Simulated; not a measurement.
# 2H-CrTe2 monolayer in a perpendicular field, part 2 of 2

What dipole does a perpendicular field induce in the 2H-CrTe2 monolayer, and does the gap follow? A positive field points along +c.

Plane-wave DFT, PBE-D3(BJ), built-in PAW (set soft_1); PAW set soft_1.

So far. Step 2 (Relaxing the slab): The lattice constant a goes from 3.690 to 3.487 Å.

**3. Single point, field 0**

A sawtooth potential applies the field, turning back in the middle of the vacuum. With the dipole correction the typed value is the field outside the slab. The induced dipole is small, so the SCF threshold is tight.

The cell differs from the one that the last finished run ended in (c 37.355 → 21.426 Å).

input.yaml reads:

```yaml
crystal:
  lattice:
    - [3.487216937, 0.0, 0.0]
    - [-1.7436084685, 3.020018456, 0.0]
    - [0.0, 0.0, 21.4256618603]
  atoms:
    - { symbol: Te, position: [0.3333333333, 0.6666666667, 0.4200570353] }
    - { symbol: Cr, position: [0.0, 0.0, 0.5] }
    - { symbol: Te, position: [0.3333333333, 0.6666666667, 0.5799429647] }
kpoints:
  mp_grid: { grid: [18, 18, 1] }
  band_path:
    path: [[0, 0, 0], [0.5, 0, 0], [0.33333333, 0.33333333, 0], [0, 0, 0]]
    npoints: 16
hamiltonian:
  xc: pbe
  dispersion: d3bj
  pseudopotentials: { kind: paw, paw: { folder: soft_1 } }
scf:
  occupations: { method: fermi_dirac, width: 0.02585 }
  convergence: { dr2_threshold: 1.0e-10 }
efield:
  axis: 3
  dipole_correction: true
  ramp_position: 0.97
  ramp_width: 0.06
  amplitude: 0
output:
  dos: { projected: true, e_range: [-6, 5] }
  write_potential: true
  write_density: true
  volumetric_format: npy
  elf: true
```

Run with:

```bash
> dft run input.yaml --threads 2 --pin off --max-ram 3072MiB --backend cpu --events-out ev --progress --plain --runs-dir out
```

Numbers of over 12 decimals in the logs are rounded to 6 here.

The program printed:

```text
[...]
Crystal: 3 atoms, lattice volume = 225.643 Å³
Basis set: ecut = 420 eV, 4397 PW (Γ)
Bands: 28, of which v1, the nominal top of the filled ones, is band 23 counted from 1 (22 counted from 0)
Symmetry: 6 space group operations
k-points: 37 of 324 (time reversal used)
[...]
SCF iter   1: F=—  HF=-17341.158120 eV  |F-HF|=—  |Δ(HF+E_count)|=         —  Δρ=7.49e-2  dr2=1.49e1  ethr=3.10e-3  p=0.000 e·Å  D=3.44e-14 V/Å  ΔV_dip=-0.00 eV  dr2_dipole=8.87e-8  V_vac-E_F(+/−)=4.33/4.33 eV  ⟨swp⟩=11.7  Hψ=5990  notcnv=0
efield: sawtooth ramp at fractional position 0.9700 (set: `efield.ramp_position`, or a place that a band, a saddle search or an elastic batch's reference lends), width 0.0600; the density the first Hamiltonian is built on has a dipole p = 0.000 e·Å; the dipole correction subtracts the counter field D = 3.44e-14 V/Å, which shifts the + side's vacuum level by -0.00 eV against the − side's; the planar-averaged density in the ramp window peaks in size at 8.3e-6 e/Å³
[...]
SCF iter   2: F=—  HF=-17351.526074 eV  |F-HF|=—  |Δ(HF+E_count)|=    1.04e1  Δρ=2.33e-1  dr2=1.88e2  ethr=3.10e-3  p=0.000 e·Å  D=6.20e-5 V/Å  ΔV_dip=-0.00 eV  dr2_dipole=1.08e-6  V_vac-E_F(+/−)=8.10/8.10 eV  ⟨swp⟩=4.0  Hψ=2955  notcnv=0  defer=14  recentre
[...]
SCF iter  13: F=-17339.313215 eV  HF=-17339.313215 eV  |F-HF|=1.49e-10  |Δ(HF+E_count)|=  8.80e-10  Δρ=1.38e-7  dr2=8.05e-11  ethr=1.00e-12  p=0.000 e·Å  D=1.74e-7 V/Å  ΔV_dip=-0.00 eV  dr2_dipole=9.92e-13  V_vac-E_F(+/−)=4.55/4.55 eV  ⟨swp⟩=5.3  Hψ=3965  notcnv=0
[...]
SCF 1 converged in 13 iterations: F = -17339.313215 eV  dr2 = 8.05e-11
[...]
NSCF: frozen V_eff on 49 k-points
efield: sawtooth ramp at fractional position 0.9700 (kept from the solve that this one continues, or follows in the run), width 0.0600; the density the first Hamiltonian is built on has a dipole p = 0.000 e·Å; the dipole correction subtracts the counter field D = 1.74e-7 V/Å, which shifts the + side's vacuum level by -0.00 eV against the − side's; the planar-averaged density in the ramp window peaks in size at 7.9e-6 e/Å³
[...]
SCF converged after 13 iterations
Free energy (F): -17339.313215 eV
[...]
Internal energy: -17339.313215 eV  (E = F + TS)
E sigma→0 (E₀):  -17339.313215 eV
Entropy (-TS):   -0.000001 eV (-0.000 meV/atom)
Fermi energy:    0.647403 eV
Dipole field:    D = 0.000001 V/Å  (p = 0.000002 e·Å, saw-weighted, corrected)
Work function:   Φ+ = 4.5482 eV   Φ− = 4.5483 eV
Levels:          The Fermi level and band energies are counted from a zero that moves with the ramp; work functions are not
[...]
--- Band table (eV; the first three rows and the last of 37) ---
  k-point 0: bands = [... 19 lower, -0.8332, -0.2520, -0.2520, 0.1241, 3.4504, 3.4504, 3.4534, 3.4534, ... 1 higher]
  k-point 1: bands = [... 19 lower, -0.8145, -0.2927, -0.2584, 0.1210, 3.1591, 3.1945, 3.3451, 3.4426, ... 1 higher]
  k-point 2: bands = [... 19 lower, -0.7598, -0.4073, -0.3074, 0.1044, 2.5481, 2.6381, 3.0611, 3.4207, ... 1 higher]
  k-point 36: bands = [... 19 lower, -2.8993, -2.4722, -0.8876, 0.3837, 0.9096, 1.6406, 1.8160, 3.3511, ... 1 higher]
```

Elapsed: 19 s, on 2 threads of Arm Neoverse V2, shared host; peak memory 0.56 GiB; 37 s of CPU time.

The column dr2 measures how far the density is from self-consistency, as an energy; F and HF (Harris–Foulkes) agree once it is small.

This step gave:

- dipole along the normal: 1.79e-6 e·Å
- gap along the path: 0.5258 eV
- smallest direct gap along the path: 0.5258 eV
- ionisation energy, upper face: 4.812 eV
- electron affinity, upper face: 4.286 eV
- gap, the smaller of path and mesh: 0.5258 eV

Running mean over a fixed 2.5 Å (it still follows the layers) of the planar mean; the ramp of the sawtooth is left out. Table of electron's electrostatic potential energy less the Fermi level by z:

z (Å), electron's electrostatic potential energy less the Fermi level (eV) and a bar from the least value:
```
      3.0       4.55 ##############################
      3.5       4.55 ##############################
      4.0       4.55 ##############################
      4.5       4.55 ##############################
      5.0       4.54 ##############################
      5.5       4.53 ##############################
      6.0       4.47 ##############################
      6.5       4.23 #############################
      7.0       3.28 ###########################
      7.5       1.04 #####################
      8.0      -1.25 ###############
      8.5      -3.57 ########
      9.0      -5.29 ####
      9.5      -6.69 
     10.0      -6.73 
     10.5      -6.39 #
     11.0      -6.41 #
     11.5      -6.77 
     12.0      -6.56 #
     12.5      -5.04 #####
     13.0      -3.26 #########
     13.5      -0.90 ################
     14.0       1.39 ######################
     14.5       3.50 ###########################
     15.0       4.29 #############################
     15.5       4.48 ##############################
     16.0       4.53 ##############################
     16.5       4.54 ##############################
     17.0       4.55 ##############################
     17.5       4.55 ##############################
     18.0       4.55 ##############################
```

The density of states has structure finer than the step of the table below, so its rows give means over 0.25 eV, whole bins alone (the curve runs from -6 to 2.24 eV). Peaks (eV: height): -3.410: 8.31, -2.030: 4.37, -1.510: 12.4, -0.650: 7.51, 0.590: 10.3, 0.640: 18.5, 1.220: 5.92.

Density of states against energy, zero at the Fermi level of the run, which the smearing sets inside the gap; means over each step:

```
energy (eV)  density of states (states/eV a cell)
      -5.75                                 0.681
      -5.50                                 0.820
      -5.25                                  1.23
      -5.00                                  1.91
      -4.75                                  2.25
      -4.50                                  2.80
      -4.25                                  1.77
      -4.00                                  1.18
      -3.75                                  2.07
      -3.50                                  4.15
      -3.25                                  1.83
      -3.00                                  1.87
      -2.75                                  1.65
      -2.50                                  2.06
      -2.25                                  2.74
      -2.00                                  3.04
      -1.75                                  2.03
      -1.50                                  6.30
      -1.25                                  4.74
      -1.00                                  2.68
      -0.75                                  3.21
      -0.50                                  4.15
      -0.25                                 0.514
       0.00                                     0
       0.25                                 0.491
       0.50                                  4.28
       0.75                                  6.30
       1.00                                  2.81
       1.25                                  4.10
       1.50                                  2.44
       1.75                                  1.60
       2.00                                  1.21
```

Projected DOS per atom over height of the atomic layer and energy from the Fermi level. Layers: Te Cr Te from below.

Values in states/eV, 22 rows by 3 columns, each cell a mean:
```
0.40 0.51 0.40
0.46 0.72 0.46
0.79 1.83 0.79
0.48 1.85 0.48
0.53 4.50 0.53
0.01 0.38 0.01
0.02 0.27 0.02
0.40 3.46 0.40
0.46 1.38 0.46
1.42 2.29 1.42
1.00 1.55 1.00
0.82 1.36 0.82
0.65 0.90 0.65
0.55 0.51 0.55
0.75 0.46 0.75
1.32 0.72 1.32
0.56 0.25 0.56
0.90 0.49 0.90
0.92 0.41 0.92
0.70 0.36 0.70
0.34 0.17 0.34
0.18 0.09 0.18
```
Columns: height of the atomic layer (Å) from 9 to 12.4; rows upwards: energy from the Fermi level (eV) from -5.96 to 2.23.

The electronic bands at the labelled points (eV, zero at the Fermi level of the run, which the smearing sets inside the gap):

```
  point  band 20  band 21  band 22  band 23  band 24  band 25  band 26  band 27
      Γ    -1.48    -0.90    -0.90    -0.52     2.80     2.80     2.81     2.81
halfway    -1.52    -1.44    -1.15    -0.76     0.80     1.33     1.45     2.69
      M    -2.05    -1.54    -0.92    -0.73     0.49     0.64     2.34     2.59
halfway    -2.68    -2.56    -1.52    -0.43     0.43     0.84     1.45     2.51
      K    -3.55    -3.12    -1.53    -0.26     0.26     0.99     1.17     2.70
halfway    -2.22    -1.65    -1.13    -0.64     0.70     0.90     1.15     2.32
      Γ    -1.48    -0.90    -0.90    -0.52     2.80     2.80     2.81     2.81
```

Electrostatic potential energy in the ca plane at fractional y = 0.667, with atoms of Te within 0.2 Å of it. With pseudopotentials it is smooth inside the atoms' cores, unlike the true potential.

Ten even steps from '0' (-31 eV) to '9' (5 eV), each cell a mean:
```
99999999999999999998888777888889999999999999
99999999999999999999998767889999999999999999
99999999999999999987788877887788999999999999
99999999999999999741147888852126899999999999
99999999999999998403304888601412799999999999
99999999999999998229932788408960699999999999
99999999999999998318812788505940799999999999
99999999999999998610015888730004899999999999
99999999999999999875578888876568999999999999
```
Columns run along c (16.0 Å, from fractional 0.09 to 0.83 of the cell; values clipped at the 3rd and 97th percentile), rows up along a (3.5 Å). Atoms in or near the plane, at fractional coordinates: Te at (0.42, 0.33), Te at (0.58, 0.33).

ELF in the ca plane at fractional y = 0.667, with atoms of Te within 0.2 Å of it. It is the smooth field of the valence electrons, not physical close to the nuclei.

Ten even steps from '0' (0.00) to '9' (0.86), each cell a mean:
```
00000000000000001234442111244443210000000000
00000000000000000122332111123321000000000000
00000000000000124565664211356555431000000000
00000000000002478865566423665567885310000000
00000000000024799741135524542136998631000000
00000000000125899620014423420015899741000000
00000000000025899730024424531015899631000000
00000000000013689853346523653347997420000000
00000000000001246776666312566567753100000000
```
Columns run along c (16.0 Å, from fractional 0.09 to 0.83 of the cell), rows up along a (3.5 Å). Atoms in or near the plane, at fractional coordinates: Te at (0.42, 0.33), Te at (0.58, 0.33).

Valence density in the ca plane at fractional y = 0.667, with atoms of Te within 0.2 Å of it. It is the smooth field of the valence electrons, not physical close to the nuclei.

Values in units of 1e0 e/Å³, 5 rows by 16 columns, each cell a mean:
```
0.0 0.0 0.0 0.0 0.0 0.0 0.1 0.2 0.2 0.2 0.2 0.1 0.0 0.0 0.0 0.0
0.0 0.0 0.0 0.0 0.0 0.0 0.2 0.4 0.3 0.3 0.4 0.2 0.0 0.0 0.0 0.0
0.0 0.0 0.0 0.0 0.0 0.1 1.5 5.1 0.4 0.4 5.2 1.4 0.1 0.0 0.0 0.0
0.0 0.0 0.0 0.0 0.0 0.1 2.6 9.0 0.5 0.5 9.2 2.3 0.1 0.0 0.0 0.0
0.0 0.0 0.0 0.0 0.0 0.0 0.4 1.0 0.3 0.3 1.0 0.4 0.0 0.0 0.0 0.0
```
Columns run along c (16.0 Å, from fractional 0.09 to 0.83 of the cell), rows up along a (3.5 Å). Atoms in or near the plane, at fractional coordinates: Te at (0.42, 0.33), Te at (0.58, 0.33).

The gap is 0.53 eV, with the valence edge 4.81 eV and the conduction edge 4.29 eV under the upper vacuum level. Spin-orbit coupling, left out in this run, matters for the bands of elements this heavy.

**4. Atoms held, field 0.1 V/Å**

input.yaml: that of step 3 with these lines changed.

```diff
@@ -24,7 +24,6 @@
   dipole_correction: true
-  ramp_position: 0.97
-  ramp_width: 0.06
-  amplitude: 0
+  ramp_position: 0.9571
+  ramp_width: 0.0859
+  amplitude: 0.1
 output:
-  dos: { projected: true, e_range: [-6, 5] }
   write_potential: true
@@ -32,2 +31 @@
   volumetric_format: npy
-  elf: true
```

The program printed:

```text
[...]
Crystal: 3 atoms, lattice volume = 225.643 Å³
Basis set: ecut = 420 eV, 4397 PW (Γ)
Bands: 28, of which v1, the nominal top of the filled ones, is band 23 counted from 1 (22 counted from 0)
Symmetry: 6 space group operations
k-points: 37 of 324 (time reversal used)
[...]
k-point 0: bands = [... 19 lower, -0.8339, -0.2527, -0.2527, 0.1234, 3.4451, 3.4451, 3.4574, 3.4574, ... 1 higher]
  k-point 1: bands = [... 19 lower, -0.8152, -0.2934, -0.2591, 0.1204, 3.1569, 3.1950, 3.3441, 3.4423, ... 1 higher]
  k-point 2: bands = [... 19 lower, -0.7605, -0.4080, -0.3082, 0.1038, 2.5467, 2.6379, 3.0603, 3.4201, ... 1 higher]
  k-point 36: bands = [... 19 lower, -2.8999, -2.4729, -0.8882, 0.3830, 0.9089, 1.6399, 1.8153, 3.3504, ... 1 higher]
[key lines of the parts left out:]
SCF converged after 14 iterations
Free energy (F): -17339.315017 eV
Fermi energy:    0.646700 eV
Dipole field:    D = 0.028909 V/Å  (p = 0.036049 e·Å, saw-weighted, corrected)
```

Run time: 19 s. Hardware: 2 threads; peak memory 0.54 GiB.

The dipole is 0.0360 e·Å, and the gap 0.526 eV.

**5. Atoms held, field -0.1 V/Å**

input.yaml: that of step 4 with these lines changed.

```diff
@@ -26,3 +26,3 @@
   ramp_width: 0.0859
-  amplitude: 0.1
+  amplitude: -0.1
 output:
```

The program printed:

```text
[...]
Crystal: 3 atoms, lattice volume = 225.643 Å³
Basis set: ecut = 420 eV, 4397 PW (Γ)
Bands: 28, of which v1, the nominal top of the filled ones, is band 23 counted from 1 (22 counted from 0)
Symmetry: 6 space group operations
k-points: 37 of 324 (time reversal used)
[...]
k-point 0: bands = [... 19 lower, -0.8338, -0.2525, -0.2525, 0.1236, 3.4452, 3.4452, 3.4576, 3.4576, ... 1 higher]
  k-point 1: bands = [... 19 lower, -0.8151, -0.2933, -0.2590, 0.1206, 3.1571, 3.1952, 3.3442, 3.4424, ... 1 higher]
  k-point 2: bands = [... 19 lower, -0.7604, -0.4078, -0.3081, 0.1040, 2.5468, 2.6381, 3.0604, 3.4203, ... 1 higher]
  k-point 36: bands = [... 19 lower, -2.8998, -2.4728, -0.8880, 0.3832, 0.9090, 1.6400, 1.8155, 3.3506, ... 1 higher]
[key lines of the parts left out:]
SCF converged after 15 iterations
Free energy (F): -17339.315017 eV
Fermi energy:    0.646855 eV
Dipole field:    D = -0.028908 V/Å  (p = -0.036047 e·Å, saw-weighted, corrected)
```

It took 20 s on 2 threads; peak memory 0.54 GiB.

The dipole is -0.0360 e·Å, and the gap 0.526 eV.

**6. Response, atoms held**

This step: plane-wave DFT, PBE-D3(BJ), built-in PAW (set soft_1); response to a field along the normal, atoms held; PAW set soft_1.

The dipoles give the slope, and the difference of two potentials shows where the field is screened.

Numbers from this step:

```
equivalent conductor thickness p/(ε₀AE) : 6.194 Å
distance between the outer atoms        : 3.426 Å
```

Table of dipole of the cell by applied field:

```
applied field (V/Å)  dipole of the cell (e·Å)
            -0.1000                   -0.0360
             0.0000                    1.8e-6
             0.1000                    0.0360
```

Local field over the applied field, running mean. From the potentials at -0.1 and 0.1 V/Å; running mean over 2.5 Å. Table of local field over applied field by z:

```
z (Å)  local field over applied field
  4.5                           0.996
  5.0                           0.989
  5.5                           0.972
  6.0                           0.930
  6.5                           0.844
  7.0                           0.702
  7.5                           0.534
  8.0                           0.362
  8.5                           0.204
  9.0                          0.0946
  9.5                          0.0490
 10.0                          0.0343
 10.5                          0.0253
 11.0                          0.0261
 11.5                          0.0360
 12.0                          0.0528
 12.5                           0.106
 13.0                           0.226
 13.5                           0.387
 14.0                           0.559
 14.5                           0.726
 15.0                           0.860
 15.5                           0.939
 16.0                           0.975
 16.5                           0.991
 17.0                           0.997
```

Electrons, planar mean, per unit field. Table of induced electron density by z:

```
z (Å)  induced electron density (e/Å³ per V/Å)
  4.5                                   1.8e-5
  5.0                                   5.0e-5
  5.5                                   1.4e-4
  6.0                                   3.5e-4
  6.5                                   8.5e-4
  7.0                                  0.00186
  7.5                                  0.00318
  8.0                                  0.00285
  8.5                                   7.2e-4
  9.0                                   7.8e-4
  9.5                                   3.3e-4
 10.0                                  -5.7e-4
 10.5                                  -2.4e-4
 11.0                                   3.4e-4
 11.5                                   4.3e-4
 12.0                                  -3.5e-4
 12.5                                  -8.5e-4
 13.0                                  -9.0e-4
 13.5                                 -0.00311
 14.0                                 -0.00303
 14.5                                 -0.00168
 15.0                                  -7.5e-4
 15.5                                  -3.1e-4
 16.0                                  -1.2e-4
 16.5                                  -4.3e-5
 17.0                                  -1.5e-5
```

The smaller of the gaps on the path and on the k-mesh, counted as 0 under 0.03 eV. The gap stays at 0.526 eV for applied field from -0.1 to 0.1 V/Å.

By hand: between -0.1 and 0.1 V/Å the dipole changes by 0.07210 e·Å, a slope of 0.3605 e·Å²/V. A perfect conductor of thickness t has p = ε₀AEt, so t = 180.95 × 0.3605 / 10.531 = 6.19 Å (e/ε₀ = 180.95 V·Å, A in Å²).

The induced dipole is that of a conductor 6.19 Å thick.

**7. What came out**

| Item | Value |
| --- | --- |
| gap without field | 0.526 eV |
| ionisation energy, upper face | 4.81 eV |
| electron affinity, upper face | 4.29 eV |
| equivalent conductor thickness, atoms held | 6.19 Å |

The induced dipole equals that of a perfect conductor 6.19 Å thick, while the outer atoms lie 3.43 Å apart; an out-of-plane ε follows only once a thickness t is chosen, by 1 − 1/ε = 6.19 Å / t. The gap stays within 0.01 eV of 0.53 eV over the fields run, up to 0.1 V/Å in size. Semilocal functionals give gaps that are too small, and excitons are not included. The main runs have no spin polarisation; a magnetic state could lie lower and would change these results. Spin-orbit coupling is left out, which matters for the bands of elements this heavy.

[Logs are printed without paths, hosts, clocks, repeated set-up lines and the standing remarks that a program may print on its own settings, such as how far it seeks lower states.]

[Hosts, paths, dates, database ids (printed as entryN), source tags and the programs' standing remarks are cut or masked in the printed files.]

[Maps of the electrostatic potential energy from the program leave out the sawtooth potential of an applied field or a dipole correction, so their vacuum need not be flat; planar profiles and work functions include it.]

[The density of states shown here was stored with 400 of the rows of the run's finer table, so its peaks can read low, often by over a quarter, or be missed, and its means over a window can be off by a tenth or more.]
